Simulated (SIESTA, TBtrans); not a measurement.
# Transport through 21 atomic layers of GaP(001), P-terminated, between Pt(100) leads (relaxed at zero bias, lead layers held), part 2 of 3

A study of how the conductance of 21 atomic layers of GaP(001), P-terminated, between Pt(100) leads (relaxed at zero bias, lead layers held) changes with the level of theory. The current runs along the third cell vector; the first and last atoms are layers of the leads.

SIESTA 5.4.2 and TBtrans 5.4.2; PBE, numerical atomic orbitals (DZP), PseudoDojo norm-conserving files converted to PSML; other levels are named step by step (the session's first sound run).

So far. Step 2 (Relaxation with the leads held): The path lists 4 of the run's 5 geometries; the energy of the last one is missing from the table. From the first geometry to the last the energy changes by -0.378 eV. Step 3 (Bulk run of the lead): SIESTA lists orbital radii in bohr. The longest on the lead's atoms, 6.39 bohr, is 3.38 Å, so two such orbitals overlap up to 6.77 Å; the nearest atoms of layers two apart are 10.12 Å apart.

## (4) The junction at zero bias, case PBE, DZP, periodic

This step: PBE, numerical atomic orbitals (DZP), PseudoDojo norm-conserving files converted to PSML; periodic run of the junction (SIESTA 5.4.2).

System of this step: 21 atomic layers of GaP(001), P-terminated, between Pt(100) leads as built, then relaxed. The cell holds 47 atoms: 26 Pt, 11 P and 10 Ga. Its edges and angles: a = 3.970 Å, b = 3.970 Å, c = 53.972 Å, α = 90.0°, β = 90.0°, γ = 90.0°. Regions: left electrode layer, 8 atoms (8 Pt); scattering region, 31 atoms (10 Pt, 11 P and 10 Ga); right electrode layer, 8 atoms (8 Pt). The structure's axis is c.

The junction runs as a periodic cell, and its Hamiltonian is saved for the transmission.

Contents of DEV.fdf:

```
SystemLabel DEV
NumberOfAtoms 47
NumberOfSpecies 3
%block ChemicalSpeciesLabel
  1 78 Pt
  2 15 P
  3 31 Ga
%endblock ChemicalSpeciesLabel
LatticeConstant 1.0 Ang
%block LatticeVectors
  3.970000 0.000000 0.000000
  0.000000 3.970000 0.000000
  0.000000 0.000000 53.972452
%endblock LatticeVectors
AtomicCoordinatesFormat Ang
%block AtomicCoordinatesAndAtomicSpecies
  0.000000 0.000000 0.992500 1
  1.985000 1.985000 0.992500 1
  1.985000 0.000000 2.977500 1
  0.000000 1.985000 2.977500 1
  0.000000 0.000000 4.962500 1
  1.985000 1.985000 4.962500 1
  1.985000 0.000000 6.947500 1
  0.000000 1.985000 6.947500 1
  0.000000 -0.000000 8.960730 1
  1.985000 1.985000 8.905929 1
  1.985000 0.000000 10.922375 1
  -0.000000 1.985000 11.048164 1
  0.000000 0.000000 12.363792 2
  1.985000 -0.000000 13.833227 3
  1.985000 1.985000 15.154952 2
  -0.000000 1.985000 16.515857 3
  0.000000 0.000000 17.869354 2
  1.985000 0.000000 19.225723 3
  1.985000 1.985000 20.577354 2
  -0.000000 1.985000 21.931808 3
  0.000000 0.000000 23.285606 2
  1.985000 -0.000000 24.639404 3
  1.985000 1.985000 25.993560 2
  -0.000000 1.985000 27.347449 3
  0.000000 0.000000 28.701604 2
  1.985000 -0.000000 30.055337 3
  1.985000 1.985000 31.410007 2
  -0.000000 1.985000 32.761653 3
  0.000000 0.000000 34.118175 2
  1.985000 0.000000 35.471827 3
  1.985000 1.985000 36.832616 2
  -0.000000 1.985000 38.154258 3
  0.000000 0.000000 39.623848 2
  1.985000 0.000000 40.940931 1
  0.000000 1.985000 41.065486 1
  0.000000 -0.000000 43.032171 1
  1.985000 1.985000 43.086677 1
  1.985000 0.000000 45.063421 1
  0.000000 1.985000 45.040781 1
  0.000000 0.000000 47.024952 1
  1.985000 1.985000 47.024952 1
  1.985000 0.000000 49.009952 1
  0.000000 1.985000 49.009952 1
  0.000000 0.000000 50.994952 1
  1.985000 1.985000 50.994952 1
  1.985000 0.000000 52.979952 1
  0.000000 1.985000 52.979952 1
%endblock AtomicCoordinatesAndAtomicSpecies
XC.Functional GGA
XC.Authors PBE
PAO.BasisSize DZP
PAO.EnergyShift 0.01 Ry
PAO.SplitNorm 0.15
Mesh.Cutoff 300 Ry
ElectronicTemperature 300 K
Spin non-polarized
MaxSCFIterations 200
SCF.MustConverge true
SCF.DM.Tolerance 0.0001
SCF.H.Tolerance 0.001 eV
SCF.Mixer.Method Pulay
SCF.Mixer.Weight 0.05
SCF.Mixer.History 10
WriteMullikenPop 1
%block kgrid.MonkhorstPack
  6 0 0 0.0
  0 6 0 0.0
  0 0 2 0.0
%endblock kgrid.MonkhorstPack
%block TS.Elecs
  Left
  Right
%endblock TS.Elecs
%block TS.Elec.Left
  HS ELEC.TSHS
  DM-init bulk
  chemical-potential Left
  semi-inf-direction -A3
  electrode-position 1
  bulk true
  Eta 0.0001 eV
  Out-of-core true
  tbt.Out-of-core false
%endblock TS.Elec.Left
%block TS.Elec.Right
  HS ELEC.TSHS
  DM-init bulk
  chemical-potential Right
  semi-inf-direction +A3
  electrode-position end -1
  bulk true
  Eta 0.0001 eV
  Out-of-core true
  tbt.Out-of-core false
%endblock TS.Elec.Right
%block TS.ChemPots
  Left
  Right
%endblock TS.ChemPots
%block TS.ChemPot.Left
  mu V/2
  contour.eq
    begin
      C-Left
      T-Left
    end
%endblock TS.ChemPot.Left
%block TS.Contour.C-Left
  part circle
  from -120.0 eV + V/2 to -10 kT + V/2
  points 40
  method g-legendre
%endblock TS.Contour.C-Left
%block TS.Contour.T-Left
  part tail
  from prev to inf
  points 10
  method g-fermi
%endblock TS.Contour.T-Left
%block TS.ChemPot.Right
  mu -V/2
  contour.eq
    begin
      C-Right
      T-Right
    end
%endblock TS.ChemPot.Right
%block TS.Contour.C-Right
  part circle
  from -120.0 eV - V/2 to -10 kT - V/2
  points 40
  method g-legendre
%endblock TS.Contour.C-Right
%block TS.Contour.T-Right
  part tail
  from prev to inf
  points 10
  method g-fermi
%endblock TS.Contour.T-Right
TS.Elecs.Neglect.Principal true
TS.Contours.Eq.Pole 2.5 eV
%block TS.Contours.nEq
  neq
%endblock TS.Contours.nEq
%block TS.Contour.nEq.neq
  part line
  from -|V|/2 - 5 kT to |V|/2 + 5 kT
  delta 0.02 eV
  method mid-rule
%endblock TS.Contour.nEq.neq
Diag.ParallelOverK true
SaveElectrostaticPotential true
DM.UseSaveDM true
SolutionMethod diagon
TS.HS.Save true
```

The run is started by

```console
> OMP_NUM_THREADS=1 mpirun -n 4 siesta DEV.fdf > periodic.scf0.out
```

Output:

```text
[set-up: chosen lines alone; mixer, timer, moment and ruler lines and repeats of a warning are left out throughout]
                           *  WELCOME TO SIESTA  *
reinit: Reading from file DEV.fdf
reinit: System Label: DEV
Semicore shell(s) with  8 electrons included in the valence for Pt
Semicore shell(s) with 10 electrons included in the valence for Ga
# WARNING: This information might be incomplete!
siesta: System type = bulk
initatomlists: Number of atoms, orbitals, and projectors:     47   817  1210
redata: Spin configuration                          = none
redata: Mesh Cutoff                                 =   300.0000 Ry
redata: Max. number of SCF Iter                     =      200
Total number of electrons:   653.000000
siesta: k-grid: Number of k-points = 46
Attempting to read DM from file... Failed...
InitMesh: MESH = 48 x 48 x 576 = 1327104
InitMesh: Mesh cutoff (required, used) =   300.000   314.777 Ry
[...]
iscf     Eharris(eV)        E_KS(eV)     FreeEng(eV)     dDmax    Ef(eV) dHmax(eV)
   scf:    1   -55158.519078   -95226.979353   -95227.059753  1.026453 -0.384819**********
   scf:    2  4150917.326534  1203453.646472  1203453.619443 88.399536-13.501377**********
   scf:    3  -322841.208285   -91084.464665   -91084.528193 88.559988 -2.278900**********
   scf:    4  -108812.403155  -102647.374874  -102647.419400  1.298529 -2.800806884.942828
   scf:    5  -114609.714607  -109498.801152  -109498.863913  0.251386 -2.848564592.990338
   scf:    6   -64869.386425  -103651.315965  -103651.409626  1.501265 -1.060369915.499873
   scf:    7  -115882.601655  -115161.746186  -115161.873583  1.488943 -1.715709 59.473132
   scf:    8  -114708.990851  -115084.271209  -115084.387316  0.208040 -1.966819 87.719585
   scf:    9  -115142.240803  -115204.363621  -115204.499813  0.239891 -1.844481 31.808246
   scf:   10  -114813.468099  -115063.110589  -115063.224181  0.173920 -1.738685120.026877
   scf:   11  -114309.127635  -114767.555707  -114767.681782  0.268856 -1.804826177.959860
   scf:   12  -115368.330509  -115169.481832  -115169.624511  0.195046 -1.944027 66.115352
   scf:   13  -114942.634972  -115087.727045  -115087.853967  0.205519 -2.158044110.971682
   scf:   14  -115181.272059  -115141.349188  -115141.488046  0.061006 -2.178778 83.046733
   scf:   15  -115176.293287  -115209.257855  -115209.396890  0.121428 -2.388187 34.829737
   scf:   16  -115254.716648  -115239.062252  -115239.204640  0.070998 -2.560472 11.472857
   scf:   17  -115241.612492  -115242.609149  -115242.752715  0.061011 -2.642471  7.622809
   scf:   18  -115243.176486  -115243.023684  -115243.167454  0.017054 -2.694221  4.418820
   scf:   19  -115242.815264  -115242.988033  -115243.132034  0.008772 -2.704917  5.005993
   scf:   20  -115243.095992  -115243.148315  -115243.292841  0.008750 -2.740357  4.407649
   scf:   21  -115243.281299  -115243.249941  -115243.394960  0.007443 -2.764257  2.780005
   scf:   22  -115243.294522  -115243.274893  -115243.420092  0.003391 -2.771358  2.473367
   scf:   23  -115243.363566  -115243.328339  -115243.474263  0.005044 -2.806644  1.579805
   scf:   24  -115243.338574  -115243.333933  -115243.479976  0.001026 -2.811104  1.448805
   scf:   25  -115243.336910  -115243.338537  -115243.484656  0.002119 -2.815072  1.362588
   scf:   26  -115243.363458  -115243.360562  -115243.507123  0.002602 -2.843014  0.644805
   scf:   27  -115243.367173  -115243.364962  -115243.511690  0.001221 -2.852213  0.431920
   scf:   28  -115243.367253  -115243.366512  -115243.513263  0.001520 -2.850970  0.458486
   scf:   29  -115243.371428  -115243.370894  -115243.517667  0.003307 -2.847885  0.479188
   scf:   30  -115243.376955  -115243.375656  -115243.522337  0.002930 -2.843632  0.057680
   scf:   31  -115243.375760  -115243.375765  -115243.522433  0.000512 -2.843348  0.044948
   scf:   32  -115243.375782  -115243.375796  -115243.522482  0.000355 -2.843328  0.029321
   scf:   33  -115243.375853  -115243.375837  -115243.522542  0.000281 -2.843726  0.018567
   scf:   34  -115243.375842  -115243.375843  -115243.522561  0.000180 -2.843835  0.014489
   scf:   35  -115243.375843  -115243.375846  -115243.522577  0.000193 -2.844131  0.010844
   scf:   36  -115243.375846  -115243.375846  -115243.522583  0.000119 -2.844167  0.009172
   scf:   37  -115243.375838  -115243.375843  -115243.522590  0.000121 -2.844338  0.007778
   scf:   38  -115243.375832  -115243.375838  -115243.522594  0.000118 -2.844463  0.003218
   scf:   39  -115243.375838  -115243.375840  -115243.522592  0.000053 -2.844391  0.006866
   scf:   40  -115243.375825  -115243.375833  -115243.522596  0.000101 -2.844583  0.005301
   scf:   41  -115243.375827  -115243.375830  -115243.522597  0.000039 -2.844624  0.004498
   scf:   42  -115243.375815  -115243.375823  -115243.522598  0.000102 -2.844706  0.004566
   scf:   43  -115243.375816  -115243.375819  -115243.522599  0.000071 -2.844706  0.001463
   scf:   44  -115243.375822  -115243.375821  -115243.522599  0.000023 -2.844686  0.001363
   scf:   45  -115243.375823  -115243.375822  -115243.522599  0.000008 -2.844681  0.000808
SCF Convergence by DM+H criterion
max |DM_out - DM_in|         :     0.0000079270
max |H_out - H_in|      (eV) :     0.0008080761
SCF cycle converged after 45 iterations
[...]
siesta: E_KS(eV) =          -115243.3758
[...]
Max    0.267587    constrained
[...]
siesta: Final energy (eV):
siesta:  Band Struct. =  -18139.891825
siesta:       Kinetic =   44173.852281
siesta:       Hartree =  637036.209588
siesta:         Edftu =       0.000000
siesta:       Eso     =       0.000000
siesta:    Ext. field =       0.000000
siesta:         Exch. =  -21733.036865
siesta:         Corr. =   -1385.361966
siesta:     Bulk bias =       0.000000
siesta:   Exch.-corr. =  -23118.398832
siesta:  Ion-electron =-1319999.000608
siesta:       Ion-ion =  546663.961749
siesta:       Ekinion =       0.000000
siesta: D3 dispersion =       0.000000
siesta:         Total = -115243.375822
siesta:         Fermi =      -2.844681
[...]
WARNING: BASIS_ENTHALPY and BASIS_HARRIS_ENTHALPY files are deprecated. They will be removed in future releases.
[...]
Job completed
Job completed
```

Wall time 21 min (4 MPI ranks of Arm Neoverse V1, shared host); peak memory 2 GiB.

Numbers from this step:

```
free energy  : -115243.5226 eV
Fermi energy : -2.845 eV
orbitals     : 817
lead step    : 0.005936 eV
```

This run is periodic; the leads' self-energies come in only at the next step. Counted from each run's Fermi level, the end layer's on-site energies lie 0.0059 eV from those of the bulk electrode, a small step on average.

## (5) Transmission at zero bias, case PBE, DZP, periodic

This step: PBE, numerical atomic orbitals (DZP), PseudoDojo norm-conserving files converted to PSML; Hamiltonian of the periodic cell between leads' self-energies (TBtrans 5.4.2).

T(E) comes from the Green function of the saved Hamiltonian with both leads attached, energy by energy.

Contents of TBT.fdf:

```
TS.Voltage 0 eV
TBT.HS DEV.TSHS
%block TBT.k
  8 0 0 0.0
  0 8 0 0.0
  0 0 1 0.0
%endblock TBT.k
%block TBT.Contour.line
  from -1.02 eV to 1.02 eV
  delta 0.04 eV
  method mid-rule
%endblock TBT.Contour.line
TBT.T.Bulk true
TBT.DOS.Gf true
TBT.T.Eig 3
TBT.Elecs.Eta 0.0001 eV
%include DEV.fdf
```

The run is started by

```console
> OMP_NUM_THREADS=1 mpirun -n 4 tbtrans TBT.fdf > periodic.tbt0.out
```

Output:

```text
[set-up: chosen lines alone; mixer, timer, moment and ruler lines and repeats of a warning are left out throughout]
                           *  WELCOME TO TBtrans  *
reinit: Reading from file TBT.fdf
reinit: System Label: DEV
tbt: Number of transport k-points = 34
tbt: Electronic temperature (reference)             =  300.0000 K
tbt: No applied bias
tbt:           >> Electrodes <<
tbt: >> Left
tbt:   Chemical shift                               =    0.000000 eV
tbt:   Electronic temperature                       =  300.000000 K
tbt:   Electrode self-energy imaginary Eta          =  0.1000E-03 eV
tbt: >> Right
tbt:   Chemical shift                               =    0.000000 eV
tbt:   Electronic temperature                       =  300.000000 K
tbt:   Electrode self-energy imaginary Eta          =  0.1000E-03 eV
ts:              >> TBtrans contour <<
 Left principal cell is perfect!
 Right principal cell is perfect!
Region (31): [A]-device
  [ 9 -- 39 ]
  [ 1 -- 8 ]
  [ 9 -- 14 ]
  [ 40 -- 47 ]
  [ 33 -- 39 ]
Region (6): [TRI] device region
tbt: [memory] sum of electrode and sparse: 18.901 MB
tbt: Estimated file size of DEV.TBT.nc: 5.453 MB
[...]
Currents (ensure entire Fermi function window):
Left -> Right, V [V] / I [A]:  0.00000     V /  0.00000     A
Left -> Right, V [V] / P [W]:  0.00000     V /  0.00000     W
```

Wall time 2.9 min (4 MPI ranks); peak memory 0.26 GiB.

Numbers from this step:

- transmission at the Fermi level: 0.001223
- open channels of the lead: 4.058
- conductance: 0.001207 G₀
- conductance per area: 5.93e11 S/m²
- thermopower: 9.207 μV/K

One spin. Transmission against energy, zero at the Fermi level:

| energy (eV) | transmission |
| --- | --- |
| -1.000 | 0.00634 |
| -0.960 | 0.00528 |
| -0.880 | 0.00413 |
| -0.840 | 0.00373 |
| -0.800 | 0.00340 |
| -0.720 | 0.00299 |
| -0.680 | 0.00279 |
| -0.640 | 0.00263 |
| -0.560 | 0.00238 |
| -0.520 | 0.00227 |
| -0.440 | 0.00208 |
| -0.400 | 0.00200 |
| -0.360 | 0.00191 |
| -0.280 | 0.00174 |
| -0.240 | 0.00164 |
| -0.200 | 0.00158 |
| -0.120 | 0.00139 |
| -0.080 | 0.00132 |
| -0.040 | 0.00126 |
| 0.000 | 0.00122 |
| 0.040 | 0.00114 |
| 0.080 | 0.00107 |
| 0.120 | 0.00103 |
| 0.200 | 9.5e-4 |
| 0.240 | 9.5e-4 |
| 0.280 | 9.6e-4 |
| 0.360 | 0.00109 |
| 0.400 | 0.00123 |
| 0.440 | 0.00147 |
| 0.520 | 0.00218 |
| 0.560 | 0.00265 |
| 0.640 | 0.00575 |
| 0.680 | 0.00912 |
| 0.720 | 0.0150 |
| 0.800 | 0.0671 |
| 0.840 | 0.0553 |
| 0.880 | 0.0717 |
| 0.920 | 0.0892 |
| 0.960 | 0.0646 |
| 1.000 | 0.0607 |

At the mean Fermi level; k in fractions of b1, b2. Transmission by k:

```
    k1     k2   weight        t
-0.375      0  0.03125  3.83e-4
 -0.25      0  0.03125  3.05e-4
-0.125      0  0.03125  9.40e-4
     0      0  0.01562  0.07036
   0.5      0  0.01562  5.69e-4
-0.375  0.125  0.03125  7.58e-7
 -0.25  0.125  0.03125  1.14e-5
-0.125  0.125  0.03125  3.39e-5
     0  0.125  0.03125  8.36e-4
 0.125  0.125  0.03125  3.39e-5
  0.25  0.125  0.03125  1.14e-5
 0.375  0.125  0.03125  7.58e-7
   0.5  0.125  0.03125  7.40e-9
-0.375   0.25  0.03125  4.61e-7
 -0.25   0.25  0.03125  3.22e-5
-0.125   0.25  0.03125  1.17e-5
     0   0.25  0.03125  2.90e-4
 0.125   0.25  0.03125  1.17e-5
  0.25   0.25  0.03125  3.22e-5
 0.375   0.25  0.03125  4.61e-7
   0.5   0.25  0.03125  4.76e-7
-0.375  0.375  0.03125  4.51e-5
 -0.25  0.375  0.03125  4.00e-7
-0.125  0.375  0.03125  7.55e-7
     0  0.375  0.03125  3.70e-4
 0.125  0.375  0.03125  7.55e-7
  0.25  0.375  0.03125  4.00e-7
 0.375  0.375  0.03125  4.51e-5
   0.5  0.375  0.03125  2.05e-9
-0.375    0.5  0.03125  1.96e-7
 -0.25    0.5  0.03125  4.35e-7
-0.125    0.5  0.03125  8.71e-9
     0    0.5  0.01562  5.56e-4
   0.5    0.5  0.01562  1.67e-8
```

Mulliken DOS an atom, one spin over height of the atomic layer and energy from the Fermi level.

Ten even steps from '0' (0.00 states/eV) to '9' (1.21 states/eV), each cell a mean:
```
11110000000000000000011111
11100000000000000000001111
11100000000000000000001111
11000000000000000000000111
11000000000000000000000111
21100000000000000000001121
32210000000000000000012222
32110000000000000000011232
42100000000000000000001245
42110000000000000000011246
52110000000000000000011257
64110000000000000000011469
73110000000000000000011369
84110000000000000000011479
84110000000000000000001478
73100000000000000000001377
73100000000000000000001365
74100000000000000000001465
73100000000000000000001365
74100000000000000000001475
53000000000000000000000354
53000000000000000000000353
```
Columns: height of the atomic layer (Å) from 8.93 to 45.1 (not evenly spaced); rows upwards: energy from the Fermi level (eV) from -1 to 1.

One spin. Table of open channels of the lead by energy, zero at the Fermi level:

energy (eV), open channels of the lead and a bar from the least value:
```
   -1.000       4.00 ####################
   -0.960       3.87 ###################
   -0.880       3.87 ###################
   -0.840       3.81 ##################
   -0.800       3.62 #################
   -0.720       4.18 ######################
   -0.680       3.93 ###################
   -0.640       4.18 ######################
   -0.560       4.06 ####################
   -0.520       4.06 ####################
   -0.440       4.49 ########################
   -0.400       4.75 ##########################
   -0.360       4.81 ###########################
   -0.280       4.93 ############################
   -0.240       5.18 ##############################
   -0.200       5.18 ##############################
   -0.120       5.12 #############################
   -0.080       4.99 ############################
   -0.040       4.80 ###########################
    0.000       4.06 ####################
    0.040       4.01 ####################
    0.080       3.32 ##############
    0.120       3.17 #############
    0.200       2.20 #####
    0.240       2.20 #####
    0.280       2.14 ####
    0.360       2.14 ####
    0.400       2.14 ####
    0.440       1.94 ###
    0.520       1.64 
    0.560       1.64 
    0.640       1.64 
    0.680       1.64 
    0.720       1.64 
    0.800       1.76 #
    0.840       1.76 #
    0.880       1.89 ##
    0.960       1.76 #
    1.000       1.77 #
```

One spin; device region. Table of density of states, device by energy, zero at the Fermi level; read off at these points:

| energy (eV) | density of states, device (states/eV) |
| --- | --- |
| -1.000 | 5.72 |
| -0.920 | 5.64 |
| -0.800 | 8.73 |
| -0.720 | 6.98 |
| -0.640 | 8.87 |
| -0.600 | 7.02 |
| -0.520 | 6.98 |
| -0.440 | 7.32 |
| -0.320 | 8.71 |
| -0.240 | 9.14 |
| -0.200 | 9.44 |
| -0.160 | 8.47 |
| -0.080 | 9.47 |
| -0.040 | 8.19 |
| 0.000 | 7.18 |
| 0.040 | 6.72 |
| 0.160 | 5.47 |
| 0.200 | 6.38 |
| 0.240 | 5.70 |
| 0.320 | 4.10 |
| 0.440 | 5.46 |
| 0.520 | 2.76 |
| 0.600 | 2.48 |
| 0.720 | 3.31 |
| 0.800 | 3.71 |
| 0.920 | 3.67 |
| 1.000 | 3.30 |

Eigenchannel transmission against energy, zero at the Fermi level:

```
energy (eV)  channel 1  channel 2  channel 3
     -1.000    0.00578     4.9e-4     6.5e-5
     -0.960    0.00503     2.2e-4     2.8e-5
     -0.880    0.00400     1.2e-4     7.7e-6
     -0.840    0.00363     9.5e-5     4.4e-6
     -0.800    0.00333     7.1e-5     2.7e-6
     -0.720    0.00295     4.1e-5     1.1e-6
     -0.680    0.00275     3.4e-5     7.0e-7
     -0.640    0.00260     2.8e-5     4.6e-7
     -0.560    0.00237     1.7e-5     1.9e-7
     -0.520    0.00226     1.2e-5     1.5e-7
     -0.440    0.00207     8.5e-6     1.0e-7
     -0.400    0.00199     8.0e-6     8.5e-8
     -0.360    0.00190     7.2e-6     7.2e-8
     -0.280    0.00173     5.7e-6     5.3e-8
     -0.240    0.00164     5.7e-6     4.4e-8
     -0.200    0.00158     7.9e-6     3.6e-8
     -0.120    0.00138     5.8e-6     3.5e-8
     -0.080    0.00131     6.5e-6     3.6e-8
     -0.040    0.00125     6.4e-6     2.6e-8
      0.000    0.00122     6.7e-6     2.3e-8
      0.040    0.00113     7.6e-6     4.6e-8
      0.080    0.00106     8.4e-6     4.1e-8
      0.120    0.00102     9.4e-6     5.8e-8
      0.200     9.3e-4     1.2e-5     1.1e-7
      0.240     9.3e-4     1.4e-5     1.5e-7
      0.280     9.5e-4     1.7e-5     2.1e-7
      0.360    0.00106     2.7e-5     2.6e-7
      0.400    0.00119     3.5e-5     2.8e-7
      0.440    0.00143     4.7e-5     3.0e-7
      0.520    0.00208     9.4e-5     4.1e-7
      0.560    0.00250     1.5e-4     4.9e-7
      0.640    0.00503     7.2e-4     7.8e-7
      0.680    0.00813     9.9e-4     8.6e-7
      0.720     0.0132    0.00188     9.4e-7
      0.800     0.0609    0.00613     1.2e-6
      0.840     0.0501    0.00515     1.4e-6
      0.880     0.0684    0.00329     1.6e-6
      0.960     0.0603    0.00437     2.5e-6
      1.000     0.0550    0.00574     3.3e-6
```

The conductance is 0.00121 G0. At the Fermi level one eigenchannel carries it, with T = 0.0012 (means over the transverse mesh). The thermopower is positive, since T(E) falls through the Fermi level. A single transverse k-point gives 90 % of T at the Fermi level, so the value hangs on the mesh. By hand: With G0 = 2e²/h = 77.48 µS, G = 0.00121 × 77.48 µS = 0.0935 µS, a resistance of 10.7 MΩ a cell. Mott's formula S = −(π²k²T/3e) d ln T/dE has the factor 7.33 µV/K × eV at 300 K; T(−0.05 eV) = 0.001272 and T(+0.05 eV) = 0.001121 give a slope of -1.27 per eV and S ≈ 9.29 µV/K, against 9.21 from the full integral. Per area that is a resistance of 1.69 Ω µm². The largest transmission lies at normal incidence, 0.070.

(Continued in part 3 of 3.)

[Logs are printed without paths, hosts, clocks, repeated set-up lines and the standing remarks that a program may print on its own settings, such as how far it seeks lower states.]

[Hosts, paths, dates, database ids (printed as entryN), source tags and the programs' standing remarks are cut or masked in the printed files.]

[The hand estimate by Mott's formula is printed only where it lies within 25 % of the full integral.]
